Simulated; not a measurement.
Entries from a set of simulations; values are calculated unless marked as measured.

```
! title: C(111) with Br on 25 % of the top atoms and H on the rest: bands and core levels
! method: DFT, PBE, plane-wave PAW, default files, scalar-relativistic
! program: unnamed code
! settings of one run: cutoff 420 eV, 6×6×1 k-mesh, Fermi-Dirac occupations, smearing width 0.02 eV, photon energies (21.2, 60, 1486.7, 5414.7, 8047.8) eV, gaussian fwhm 0.6 eV, lorentzian fwhm at zero 0.1 eV, sample temperature 20 K, light linear, analyser angle 54.7 deg from the beam (unpolarised) or the polarisation (linear), emission gaussian fwhm 0.3 eV, emission angle 60 deg from the normal, DOS method Gaussian, spectral half width 0.05 eV, supercell matrix ([2, 0, 0], [0, 2, 0], [0, 0, 1]), paw, dipole on, PAW set soft 2
! cost: 3 runs, 7.8 min in all on 4 threads of Arm Neoverse V1, shared host (the runs of this entry)
! notes: The program’s warnings: xc potential rough in thin density. These regions are too coarse for a count of the upper face’s surface states. The affinity uses the Kohn–Sham gap, which is too small, so the true affinity is lower and the true ionisation potential usually higher.
! ionisation potential: 5.33 eV (upper face; lower face 3.69 eV)
! electron affinity (Kohn–Sham): 2.59 eV (slab's lowest empty level against the upper vacuum)
! C core shifts among the listed atoms, from the last listed one: -1.53 to +0.00 eV
CELL_PARAMETERS angstrom
5.04450 0.00000 0.00000
2.52225 4.36866 0.00000
0.00000 0.00000 21.65367
ATOMIC_POSITIONS crystal
Br 0.00000 0.00000 0.68291
H 0.49998 0.00005 0.63847
H 0.00005 0.49998 0.63847
H 0.49998 0.49998 0.63847
C 0.00000 0.00000 0.58742
C 0.49972 0.00056 0.58769
C 0.00056 0.49972 0.58769
C 0.49972 0.49972 0.58769
C 0.83304 0.33393 0.56562
C 0.33333 0.33333 0.56482
C 0.83304 0.83304 0.56562
C 0.33393 0.83304 0.56562
C 0.83396 0.33208 0.49346
C 0.33333 0.33333 0.49339
C 0.83396 0.83396 0.49346
C 0.33208 0.83396 0.49346
C 0.16668 0.16668 0.46964
C 0.66664 0.16668 0.46964
C 0.16668 0.66664 0.46964
C 0.66667 0.66667 0.47006
C 0.16667 0.16667 0.39831
C 0.66667 0.16667 0.39831
C 0.16667 0.66667 0.39831
C 0.66667 0.66667 0.39831
C 0.00000 0.00000 0.37453
C 0.50000 0.00000 0.37453
C 0.00000 0.50000 0.37453
C 0.50000 0.50000 0.37453
H 0.00000 0.00000 0.32327
H 0.50000 0.00000 0.32327
H 0.00000 0.50000 0.32327
H 0.50000 0.50000 0.32327
```

[Logs are printed without paths, hosts, clocks, repeated set-up lines and the standing remarks that a program may print on its own settings, such as how far it seeks lower states.]

[Hosts, paths, dates, database ids (printed as entryN), source tags and the programs' standing remarks are cut or masked in the printed files.]

[Maps of the electrostatic potential energy from the program leave out the sawtooth potential of an applied field or a dipole correction, so their vacuum need not be flat; work functions include it.]
